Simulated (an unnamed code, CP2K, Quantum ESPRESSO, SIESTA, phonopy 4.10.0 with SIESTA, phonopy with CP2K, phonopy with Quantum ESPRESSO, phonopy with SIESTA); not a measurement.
# Ba3GeS (Pm-3m): zone-centre modes from displaced atoms, part 2 of 3

Is this structure of Ba3GeS (Pm-3m) stable at the zone centre, and do the programs agree?

Quantum ESPRESSO 7.5; DFT LDA, scalar-relativistic, plane waves, JTH PAW pseudopotentials (first level; the others are named where they enter).

So far, highest optical zone-centre mode (no LO-TO term) (cm⁻¹): step 5 (force constants by phonopy, Quantum ESPRESSO LDA (own cell)) 265.

The structure was built from a prototype and need not be the compound's stable phase.

### Step 6. The level's own cell, SIESTA LDA DZP

A level has its own equilibrium cell, which is sought here; levels that aren't relaxed below take the first one's cell. Strictly confined atomic orbitals (DZP) keep the basis small; forces then carry an error of the basis and a ripple from the real-space grid.

This step: DFT LDA, numerical atomic orbitals (DZP), PseudoDojo norm-conserving pseudopotentials converted to PSML (SIESTA 5.4.2).

Input file relax.py:

```python
import os
import numpy as np
from ase.io import read, write
from ase.units import Rydberg
from ase.calculators.siesta import Siesta
from ase.calculators.siesta.parameters import Species
from ase.constraints import FixSymmetry
from ase.optimize import BFGS
from ase.filters import FrechetCellFilter

def calculator(label):
    return Siesta(label='siesta', directory=label, command='mpirun -n 4 siesta < PREFIX.fdf > PREFIX.out', xc='PW92', basis_set='DZP',
                  energy_shift=0.01 * Rydberg, mesh_cutoff=800 * Rydberg, spin='non-polarized', pseudo_path=os.path.abspath('pseudo'), symlink_pseudos=True,
                  species=[Species(symbol=e, basis_set='DZP', pseudopotential=e + '.psml') for e in ['Ge', 'S', 'Ba']],
                  fdf_arguments={'kgrid.MonkhorstPack': ['6 0 0 0.0', '0 6 0 0.0', '0 0 6 0.0'], 'SCF.DM.Tolerance': 1e-6, 'MaxSCFIterations': 200, 'SCF.MustConverge': True,
                                 'ElectronicTemperature': '0.1 eV', 'SCF.Mixer.Weight': 0.2, 'SCF.Mixer.History': 8, 'Diag.ParallelOverK': True,
                                 'Grid.CellSampling': ['0.5 0.5 0.0', '0.5 0.0 0.5', '0.0 0.5 0.5']})

atoms = read('POSCAR')
atoms.set_constraint(FixSymmetry(atoms, symprec=1e-3))
atoms.calc = calculator('relax')
opt = BFGS(FrechetCellFilter(atoms), trajectory='relax.traj')
if not opt.run(fmax=0.002, steps=80):
    raise RuntimeError('relaxation not converged')
print('cell', atoms.cell.cellpar().round(4), 'volume per atom', round(atoms.get_volume() / len(atoms), 4))
```

Input file POSCAR:

```
Ge S  Ba
 1.0000000000000000
     5.8345852999999996    0.0000000000000000    0.0000000000000000
     0.0000000000000000    5.8345852999999996    0.0000000000000000
     0.0000000000000000    0.0000000000000000    5.8345852999999996
 Ge  S   Ba 
   1   1   3
Direct
  0.0000000000000000  0.0000000000000000  0.0000000000000000
  0.4999999999999999  0.4999999999999999  0.4999999999999999
  0.4999999999999999  0.4999999999999999  0.0000000000000000
  0.4999999999999999  0.0000000000000000  0.4999999999999999
  0.0000000000000000  0.4999999999999999  0.4999999999999999
```

On the command line:

```bash
$ python relax.py
```

Log:

```text
[clock times left out]
Step          Energy          fmax
BFGS:    0    -5024.607678        0.592479
BFGS:    1    -5024.622135        0.548421
BFGS:    2    -5024.712185        0.033623
BFGS:    3    -5024.712533        0.002317
BFGS:    4    -5024.712535        0.000094
cell [ 5.9778  5.9778  5.9778 90.     90.     90.    ] volume per atom 42.7214
```

Step by step:

```
step  energy less that of the first step (eV)  volume (Å³)
   1                                   0.0000       198.62
   2                                  -0.0145       199.63
   3                                  -0.1045       212.66
   4                                  -0.1049       213.54
   5                                  -0.1049       213.61
```

```
conventional cell, symmetrised  before  after  change
                         a (Å)   5.835  5.978  +2.5 %
                         b (Å)   5.835  5.978  +2.5 %
                         c (Å)   5.835  5.978  +2.5 %
              volume (Å³/atom)   39.72  42.72  +7.5 %
```

Final coordinates:

```cif
data_structure
_symmetry_space_group_name_H-M 'P 1'
_symmetry_Int_Tables_number 1
_cell_length_a 5.9778
_cell_length_b 5.9778
_cell_length_c 5.9778
_cell_angle_alpha 90.000
_cell_angle_beta 90.000
_cell_angle_gamma 90.000
_cell_volume 213.61
loop_
_atom_site_label
_atom_site_type_symbol
_atom_site_fract_x
_atom_site_fract_y
_atom_site_fract_z
_atom_site_occupancy
Ge1 Ge 0.00000 0.00000 0.00000 1
S2 S 0.50000 0.50000 0.50000 1
Ba3 Ba 0.50000 0.50000 0.00000 1
Ba4 Ba 0.50000 0.00000 0.50000 1
Ba5 Ba 0.00000 0.50000 0.50000 1
```

Numbers from this step:

| Item | Value |
| --- | --- |
| volume per atom | 42.72 Å³ |

Its volume is 7.5 % above that of the first level, more than one functional should allow: the basis or the potentials of one of the two are at fault.

### Step 7. Displaced cells, SIESTA LDA DZP (own cell)

Input file forces.py:

```python
import os
import numpy as np
from ase.io import read, write
from ase.units import Rydberg
from ase.calculators.siesta import Siesta
from ase.calculators.siesta.parameters import Species
from glob import glob

def calculator(label):
    return Siesta(label='siesta', directory=label, command='mpirun -n 4 siesta < PREFIX.fdf > PREFIX.out', xc='PW92', basis_set='DZP',
                  energy_shift=0.01 * Rydberg, mesh_cutoff=800 * Rydberg, spin='non-polarized', pseudo_path=os.path.abspath('pseudo'), symlink_pseudos=True,
                  species=[Species(symbol=e, basis_set='DZP', pseudopotential=e + '.psml') for e in ['Ge', 'S', 'Ba']],
                  fdf_arguments={'kgrid.MonkhorstPack': ['6 0 0 0.0', '0 6 0 0.0', '0 0 6 0.0'], 'SCF.DM.Tolerance': 1e-6, 'MaxSCFIterations': 200, 'SCF.MustConverge': True,
                                 'ElectronicTemperature': '0.1 eV', 'SCF.Mixer.Weight': 0.2, 'SCF.Mixer.History': 8, 'Diag.ParallelOverK': True,
                                 'Grid.CellSampling': ['0.5 0.5 0.0', '0.5 0.0 0.5', '0.0 0.5 0.5']})

forces = []
for name in sorted(glob('POSCAR-*')):
    atoms = read(name, format='vasp')
    atoms.calc = calculator(name.replace('POSCAR', 'disp'))
    forces.append(atoms.get_forces())
    print(name, 'energy', round(atoms.get_potential_energy(), 6), 'eV  largest force', round(float(abs(forces[-1]).max()), 5), 'eV/A', flush=True)
np.save('forces.npy', np.array(forces))
```

Input file POSCAR:

```
Ge S  Ba
 1.0000000000000000
     5.9777593000000007    0.0000000000000000    0.0000000000000000
     0.0000000000000000    5.9777593000000007    0.0000000000000000
     0.0000000000000000    0.0000000000000000    5.9777593000000007
 Ge  S   Ba 
   1   1   3
Direct
  0.0000000000000000  0.0000000000000000  0.0000000000000000
  0.5000000000000000  0.5000000000000000  0.5000000000000000
  0.5000000000000000  0.5000000000000000  0.0000000000000000
  0.5000000000000000  0.0000000000000000  0.5000000000000000
  0.0000000000000000  0.5000000000000000  0.5000000000000000
```

Input file displace.py:

```python
import phonopy
from phonopy.interface.calculator import read_crystal_structure, write_supercells_with_displacements

cell, info = read_crystal_structure('POSCAR', interface_mode='vasp')
ph = phonopy.Phonopy(cell, supercell_matrix=[1, 1, 1], primitive_matrix='P')
ph.generate_displacements(distance=0.02)
write_supercells_with_displacements('vasp', ph.supercell, ph.supercells_with_displacements)
ph.save('phonopy_disp.yaml')
print(len(ph.supercells_with_displacements), 'displaced supercells of', len(ph.supercell), 'atoms')
```

On the command line:

```bash
$ python displace.py
$ python forces.py
```

Log:

```text
POSCAR-001 energy -5024.682238 eV  largest force 0.01182 eV/A
POSCAR-002 energy -5024.680373 eV  largest force 0.18158 eV/A
POSCAR-003 energy -5024.680845 eV  largest force 0.176 eV/A
```

Numbers from this step:

| Property | Result |
| --- | --- |
| net force left over, by displaced cell | 1.70e-4, 1.00e-4, 2.00e-5 eV/Å |

The largest force components lie between 0.012 and 0.18 eV/Å.

### Step 8. Force constants by phonopy, SIESTA LDA DZP (own cell)

Input file phonons.py:

```python
import numpy as np
import phonopy

ph = phonopy.load('phonopy_disp.yaml', produce_fc=False, is_nac=False)
f = np.load('forces.npy')
ph.forces = f - f.mean(axis=1, keepdims=True)
ph.produce_force_constants()
ph.symmetrize_force_constants()
ph.run_qpoints([[0, 0, 0]])
print('THz', np.round(ph.qpoints.frequencies[0], 3))
ph.set_irreps([0, 0, 0], degeneracy_tolerance=0.05)
ph.show_irreps()
```

On the command line:

```bash
$ python phonons.py
```

Log:

```text
THz [-1.269 -1.269 -1.269  0.     0.     0.     0.707  0.707  0.707  3.477
  3.477  3.477  9.125  9.125  9.125]

-------------------------------
  Irreducible representations
-------------------------------
q-point: [0. 0. 0.]
Point group: m-3m
Point group at q-point: m-3m

Original rotation matrices:

     1         2         3         4         5         6
 --------  --------  --------  --------  --------  --------
  1  0  0  -1  0  0   0 -1  0   0  1  0  -1  0  0   1  0  0
  0  1  0   0 -1  0   1  0  0  -1  0  0   0 -1  0   0  1  0
  0  0  1   0  0 -1   0  0  1   0  0 -1   0  0  1   0  0 -1

     7         8         9        10        11        12
 --------  --------  --------  --------  --------  --------
  0  1  0   0 -1  0   1  0  0  -1  0  0   0 -1  0   0  1  0
 -1  0  0   1  0  0   0 -1  0   0  1  0  -1  0  0   1  0  0
  0  0  1   0  0 -1   0  0 -1   0  0  1   0  0 -1   0  0  1

    13        14        15        16        17        18
 --------  --------  --------  --------  --------  --------
 -1  0  0   1  0  0   0  1  0   0 -1  0   0  0  1   0  0 -1
  0  1  0   0 -1  0   1  0  0  -1  0  0   1  0  0  -1  0  0
  0  0 -1   0  0  1   0  0 -1   0  0  1   0  1  0   0 -1  0

    19        20        21        22        23        24
 --------  --------  --------  --------  --------  --------
  0  0  1   0  0 -1   0  0  1   0  0 -1   0  0  1   0  0 -1
  0 -1  0   0  1  0  -1  0  0   1  0  0   0  1  0   0 -1  0
  1  0  0  -1  0  0   0 -1  0   0  1  0  -1  0  0   1  0  0

    25        26        27        28        29        30
 --------  --------  --------  --------  --------  --------
  0  0 -1   0  0  1   0  0 -1   0  0  1   0  0 -1   0  0  1
  1  0  0  -1  0  0   0 -1  0   0  1  0  -1  0  0   1  0  0
  0 -1  0   0  1  0  -1  0  0   1  0  0   0  1  0   0 -1  0

    31        32        33        34        35        36
 --------  --------  --------  --------  --------  --------
  0  0 -1   0  0  1   0  1  0   0 -1  0   1  0  0  -1  0  0
[...]
37        38        39        40        41        42
 --------  --------  --------  --------  --------  --------
[...]
43        44        45        46        47        48
 --------  --------  --------  --------  --------  --------
[...]
Transformation matrix:

 1.000  0.000  0.000
 0.000  1.000  0.000
 0.000  0.000  1.000

Rotation matrices after transformation matrix:

     E         i        C4        S4       C4^2       sgh
 --------  --------  --------  --------  --------  --------
[...]
C4        S4       C4^2       sgh       C2        sgd
 --------  --------  --------  --------  --------  --------
[...]
C4^2       sgh       C2        sgd       C3        S6
 --------  --------  --------  --------  --------  --------
[...]
C2        sgd       C3        S6        C4        S4
 --------  --------  --------  --------  --------  --------
[...]
C3        S6        C2        sgd       C3        S6
 --------  --------  --------  --------  --------  --------
[...]
C4        S4        C3        S6        C4        S4
 --------  --------  --------  --------  --------  --------
[...]
0  1  0   0 -1  0   0  0  1   0  0 -1   0  0  1   0  0 -1
  1  0  0  -1  0  0   1  0  0  -1  0  0   0 -1  0   0  1  0

    C3        S6        C2        sgd       C3        S6
 --------  --------  --------  --------  --------  --------
  0 -1  0   0  1  0  -1  0  0   1  0  0   0 -1  0   0  1  0
  0  0  1   0  0 -1   0  0  1   0  0 -1   0  0 -1   0  0  1
 -1  0  0   1  0  0   0  1  0   0 -1  0   1  0  0  -1  0  0

    C2        sgd       C3        S6        C4        S4
 --------  --------  --------  --------  --------  --------
 -1  0  0   1  0  0   0  1  0   0 -1  0   1  0  0  -1  0  0
  0  0 -1   0  0  1   0  0 -1   0  0  1   0  0 -1   0  0  1
  0 -1  0   0  1  0  -1  0  0   1  0  0   0  1  0   0 -1  0

Character table:

  1 (  -1.269): T1u
    ( 3,   0.0) ( 3, 180.0) ( 1,   0.0) ( 1, 180.0) ( 1, 180.0) ( 1,   0.0)
    ( 1,   0.0) ( 1, 180.0) ( 1, 180.0) ( 1,   0.0) ( 1, 180.0) ( 1,   0.0)
    ( 1, 180.0) ( 1,   0.0) ( 1, 180.0) ( 1,   0.0) ( 0,   0.0) ( 0,   0.0)
    ( 1, 180.0) ( 1,   0.0) ( 0,   0.0) ( 0,   0.0) ( 1,   0.0) ( 1, 180.0)
    ( 0,   0.0) ( 0,   0.0) ( 1, 180.0) ( 1,   0.0) ( 0,   0.0) ( 0,   0.0)
    ( 1,   0.0) ( 1, 180.0) ( 0,   0.0) ( 0,   0.0) ( 1,   0.0) ( 1, 180.0)
    ( 0,   0.0) ( 0,   0.0) ( 1, 180.0) ( 1,   0.0) ( 0,   0.0) ( 0,   0.0)
    ( 1, 180.0) ( 1,   0.0) ( 0,   0.0) ( 0,   0.0) ( 1,   0.0) ( 1, 180.0)

  4 (  -0.000): T1u
    ( 3,   0.0) ( 3, 180.0) ( 1,   0.0) ( 1, 180.0) ( 1, 180.0) ( 1,   0.0)
    ( 1,   0.0) ( 1, 180.0) ( 1, 180.0) ( 1,   0.0) ( 1, 180.0) ( 1,   0.0)
    ( 1, 180.0) ( 1,   0.0) ( 1, 180.0) ( 1,   0.0) ( 0,   0.0) ( 0,   0.0)
    ( 1, 180.0) ( 1,   0.0) ( 0,   0.0) ( 0,   0.0) ( 1,   0.0) ( 1, 180.0)
    ( 0,   0.0) ( 0,   0.0) ( 1, 180.0) ( 1,   0.0) ( 0,   0.0) ( 0,   0.0)
    ( 1,   0.0) ( 1, 180.0) ( 0,   0.0) ( 0,   0.0) ( 1,   0.0) ( 1, 180.0)
    ( 0,   0.0) ( 0,   0.0) ( 1, 180.0) ( 1,   0.0) ( 0,   0.0) ( 0,   0.0)
    ( 1, 180.0) ( 1,   0.0) ( 0,   0.0) ( 0,   0.0) ( 1,   0.0) ( 1, 180.0)

  7 (   0.707): T2u
[...]
10 (   3.477): T1u
[...]
13 (   9.125): T1u
    ( 3,   0.0) ( 3, 180.0) ( 1,   0.0) ( 1, 180.0) ( 1, 180.0) ( 1,   0.0)
    ( 1,   0.0) ( 1, 180.0) ( 1, 180.0) ( 1,   0.0) ( 1, 180.0) ( 1,   0.0)
    ( 1, 180.0) ( 1,   0.0) ( 1, 180.0) ( 1,   0.0) ( 0,   0.0) ( 0,   0.0)
    ( 1, 180.0) ( 1,   0.0) ( 0,   0.0) ( 0,   0.0) ( 1,   0.0) ( 1, 180.0)
    ( 0,   0.0) ( 0,   0.0) ( 1, 180.0) ( 1,   0.0) ( 0,   0.0) ( 0,   0.0)
    ( 1,   0.0) ( 1, 180.0) ( 0,   0.0) ( 0,   0.0) ( 1,   0.0) ( 1, 180.0)
    ( 0,   0.0) ( 0,   0.0) ( 1, 180.0) ( 1,   0.0) ( 0,   0.0) ( 0,   0.0)
    ( 1, 180.0) ( 1,   0.0) ( 0,   0.0) ( 0,   0.0) ( 1,   0.0) ( 1, 180.0)
```

Numbers from this step:

```yaml
highest_optical_zone_centre_mode_no_lo_to_term: 304.4 cm⁻¹
lowest_optical_zone_centre_mode: -42.32 cm⁻¹
```

No LO-TO term; unit eigenvectors of the mass-weighted matrix. Modes at Γ, with each element's share of the kinetic energy (negative means imaginary):

```
mode  frequency (cm⁻¹)  symmetry  Ge %  S %  Ba %
   1             -42.3       T1u    81    0    19
   2             -42.3       T1u    81    0    19
   3             -42.3       T1u    81    0    19
   4               0.0       T1u    14    6    80
   5               0.0       T1u    14    6    80
   6               0.0       T1u    14    6    80
   7              23.6       T2u     0    0   100
   8              23.6       T2u     0    0   100
   9              23.6       T2u     0    0   100
  10             116.0       T1u     5   12    83
  11             116.0       T1u     5   12    83
  12             116.0       T1u     5   12    83
  13             304.4       T1u     0   81    19
  14             304.4       T1u     0   81    19
  15             304.4       T1u     0   81    19
```

Displacements in mode 1 (-42.3 cm⁻¹), the largest set to 1:
```
Ge1 -0.21  0.17  1.00
S2   0.00  0.00  0.00
Ba3  0.05 -0.04 -0.03
Ba4  0.05 -0.01 -0.25
Ba5  0.01 -0.04 -0.25
```

Displacements in mode 13 (304.4 cm⁻¹), the largest set to 1:
```
Ge1  0.00  0.00 -0.01
S2   0.00  0.27  1.00
Ba3  0.00  0.00 -0.23
Ba4  0.00 -0.06  0.00
Ba5  0.00  0.00  0.00
```

The highest optical mode goes from 265 cm⁻¹ in the first level to 304 cm⁻¹, in a cell 7.5 % larger.

### Step 9. The two compared: Quantum ESPRESSO LDA JTH PAW 50 (own cell) and SIESTA LDA DZP (own cell)

Both runs label their modes, so like is set beside like.

Numbers from this step:

```yaml
root_mean_square_difference: 37.08 cm⁻¹
largest_difference: 50.85 cm⁻¹
```

Optical modes, paired by symmetry label. Frequencies side by side, by row:

```
q (reciprocal lattice)  mode  Quantum ESPRESSO LDA JTH PAW 50 (own cell) (cm⁻¹)  SIESTA LDA DZP (own cell) (cm⁻¹)
                 0 0 0     1                                             -49.92                            -42.32
                 0 0 0     2                                             -49.92                            -42.32
                 0 0 0     3                                             -49.92                            -42.32
                 0 0 0     4                                             -27.26                             23.59
                 0 0 0     5                                             -27.26                             23.59
                 0 0 0     6                                             -27.26                             23.59
                 0 0 0    10                                              80.01                               116
                 0 0 0    11                                              80.01                               116
                 0 0 0    12                                              80.01                               116
                 0 0 0    13                                              264.9                             304.4
                 0 0 0    14                                              264.9                             304.4
                 0 0 0    15                                              264.9                             304.4
```

The largest difference on the solved modes is 50.9 cm⁻¹, 19 % of the first level's highest frequency, on a mode that goes from 27i to 24 cm⁻¹.

### Step 10. Displaced cells, SIESTA LDA TZP

Strictly confined atomic orbitals (TZP) keep the basis small; forces then carry an error of the basis and a ripple from the real-space grid.

This step: DFT LDA, numerical atomic orbitals (TZP), PseudoDojo norm-conserving pseudopotentials converted to PSML (SIESTA 5.4.2).

forces.py, as its differences from that of step 7:

```diff
@@ -9,5 +9,5 @@
 def calculator(label):
-    return Siesta(label='siesta', directory=label, command='mpirun -n 4 siesta < PREFIX.fdf > PREFIX.out', xc='PW92', basis_set='DZP',
+    return Siesta(label='siesta', directory=label, command='mpirun -n 4 siesta < PREFIX.fdf > PREFIX.out', xc='PW92', basis_set='TZP',
                   energy_shift=0.01 * Rydberg, mesh_cutoff=800 * Rydberg, spin='non-polarized', pseudo_path=os.path.abspath('pseudo'), symlink_pseudos=True,
-                  species=[Species(symbol=e, basis_set='DZP', pseudopotential=e + '.psml') for e in ['Ge', 'S', 'Ba']],
+                  species=[Species(symbol=e, basis_set='TZP', pseudopotential=e + '.psml') for e in ['Ge', 'S', 'Ba']],
                   fdf_arguments={'kgrid.MonkhorstPack': ['6 0 0 0.0', '0 6 0 0.0', '0 0 6 0.0'], 'SCF.DM.Tolerance': 1e-6, 'MaxSCFIterations': 200, 'SCF.MustConverge': True,
```

Input file POSCAR:

```
Ge S  Ba
 1.0000000000000000
     5.8345852999999996    0.0000000000000000    0.0000000000000000
     0.0000000000000000    5.8345852999999996    0.0000000000000000
     0.0000000000000000    0.0000000000000000    5.8345852999999996
 Ge  S   Ba 
   1   1   3
Direct
  0.0000000000000000  0.0000000000000000  0.0000000000000000
  0.4999999999999999  0.4999999999999999  0.4999999999999999
  0.4999999999999999  0.4999999999999999  0.0000000000000000
  0.4999999999999999  0.0000000000000000  0.4999999999999999
  0.0000000000000000  0.4999999999999999  0.4999999999999999
```

displace.py is that of step 7.

On the command line:

```bash
$ python displace.py
$ python forces.py
```

Log:

```text
POSCAR-001 energy -5024.86085 eV  largest force 0.01504 eV/A
POSCAR-002 energy -5024.858461 eV  largest force 0.23369 eV/A
POSCAR-003 energy -5024.859145 eV  largest force 0.22185 eV/A
```

Numbers from this step:

| Quantity | Value |
| --- | --- |
| net force left over, by displaced cell | 1.70e-4, 9.00e-5, 1.00e-5 eV/Å |

The largest force components lie between 0.015 and 0.23 eV/Å.

(Continued in part 3 of 3.)

[Host names and launcher messages were left out of these logs when they were recorded.]

[Logs are printed without paths, hosts, clocks, repeated set-up lines and the standing remarks that a program may print on its own settings, such as how far it seeks lower states.]

[Hosts, paths, dates, database ids (printed as entryN), source tags and the programs' standing remarks are cut or masked in the printed files.]
